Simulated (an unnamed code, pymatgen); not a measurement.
**What does La₂Ti₄Ga look like in a diffractometer?**

Space group Amm2 (no. 38), a = 4.0344 Å, b = 4.6363 Å, c = 16.9604 Å.

```
site  atom    x    y       z
  2a    La    0    0  0.3828
  2b    La  1/2  1/2  0.0741
  2b    Ga  1/2  1/2  0.3142
  2a    Ti    0  1/2  0.2110
  2b    Ti  1/2    0  0.2151
  2a    Ti    0    0  0.1012
  2b    Ti  1/2  1/2  0.4722
```

A made-up structure: cell and coordinates come from a PBE relaxation of a made-up starting structure.

Q: Which lines appear with neutrons of λ = 2.52 Å between 10° and 65°, and how strong are they (lines of intensity 0.1 or more; no thermal factor)?

```tsv
2θ (°)	d (Å)	I	hkl
17.089	8.4802	69.6	002
32.728	4.4722	83.8	011
34.574	4.2401	70.2	004
36.397	4.0344	5.8	100
40.468	3.6432	37.6	102
41.154	3.5850	5.0	013
49.746	2.9956	100.0	111
51.074	2.9228	51.3	104
52.942	2.8267	1.4	006
54.807	2.7376	48.1	015
56.092	2.6798	34.8	113
```

The strongest lines are 111 at 49.75°, 011 at 32.73° and 004 at 34.57°. Calculated with pymatgen: kinematic powder neutron diffraction, constant wavelength, bound coherent scattering lengths of natural elements, Lorentz factor 1/(sin² θ cos θ), nuclear scattering alone.

Intensity goes as |F|² × multiplicity × Lorentz factor, with F = Σ b exp(−B s²) × Σ exp 2πi(hx + ky + lz) over the elements, s = sin θ/λ (b in fm):

| hkl | s (Å⁻¹) | La: b·T × phase sum | Ga: b·T × phase sum | Ti: b·T × phase sum | abs F | m | L | I |
| --- | --- | --- | --- | --- | --- | --- | --- | --- |
| 111 | 0.167 | 8.24 × (0.31+2.24i) | 7.29 × (-0.79+1.84i) | -3.44 × (-1.28-2.36i) | 40.0 | 8 | 6.2 | 100.0 |
| 015 | 0.183 | 8.24 × (3.09-2.48i) | 7.29 × (1.80+0.86i) | -3.44 × (-0.82-1.38i) | 42.5 | 4 | 5.3 | 48.1 |
| 113 | 0.187 | 8.24 × (1.54+3.58i) | 7.29 × (1.87-0.71i) | -3.44 × (0.17+5.96i) | 26.0 | 8 | 5.1 | 34.8 |

For 111, |F| is 53 % of what all atoms in phase would give; for 113 it is 35 %.

What the underlying runs cost (La2Ti4Ga), all on 4 threads of Arm Neoverse V1, shared host:

| program | run | level | atoms | k-mesh | cutoff | wall time |
| --- | --- | --- | --- | --- | --- | --- |
| pymatgen | neutron powder pattern | – | – | – | – | 1.5 s |
| unnamed code | cell relaxation | PBE | 7 | 6×6×6 | 420 eV | 2.5 min |

[Logs are printed without paths, hosts, clocks, repeated set-up lines and the standing remarks that a program may print on its own settings, such as how far it seeks lower states.]

[A formula made up here can match a known compound.]
